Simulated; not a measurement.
Records of electronic-structure calculations.

```
! title: ScCuSO (built on the sites of a database entry of ScCuS2): from the cell to its phonons
! method: DFT LDA, scalar-relativistic, plane waves, norm-conserving pseudopotentials
! program: unnamed code
! settings of one run: cutoff 1251.72 eV, 15×15×8 k-mesh, fixed occupations
! cost: 6 runs, 21 min in all on 4 threads of Intel Xeon 6975P-C (Granite Rapids), shared host (the runs of this entry)
! notes: The structure was built from a prototype and need not be the compound’s stable phase. The program’s warnings: field response mesh resolution. With the field response the log warns that the k mesh is coarse for the force constants too, so the frequencies may not be converged. In this run the field response is not settled by the k meshes in reach, so its dielectric tensor, Born charges and longitudinal modes are rough. The starting cell was built on a prototype and not taken from a measurement, so the phase need not exist. With the macroscopic field of the longitudinal modes the top of the zone-centre spectrum lies at 488 cm⁻¹, against 474 cm⁻¹ without it. [rest of the remark cut]
! space group after relaxation (within 0.01 Å): P3m1
! volume per atom: 13.7 Å³
! gap on the k-mesh: 0.262 eV
! highest optical mode at the zone centre (no LO-TO term): 474 cm⁻¹
! top of the zone-centre spectrum with the field: 488 cm⁻¹
! lowest optical zone-centre mode: -102 cm⁻¹
! mean high-frequency dielectric constant: 10.2
! largest Born charge (third of the trace): 3.90 e
! imaginary modes at Γ (the only wavevector solved): yes
CELL_PARAMETERS angstrom
3.32697 0.00000 0.00000
-1.66348 2.88124 0.00000
0.00000 0.00000 5.73156
ATOMIC_POSITIONS crystal
Sc 0.00000 0.00000 0.04361
Cu 0.33333 0.66667 0.40274
S 0.33333 0.66667 0.77472
O 0.66667 0.33333 0.22173
```

[Logs are printed without paths, hosts, clocks, repeated set-up lines and the standing remarks that a program may print on its own settings, such as how far it seeks lower states.]

[Hosts, paths, dates, database ids (printed as entryN), source tags and the programs' standing remarks are cut or masked in the printed files.]
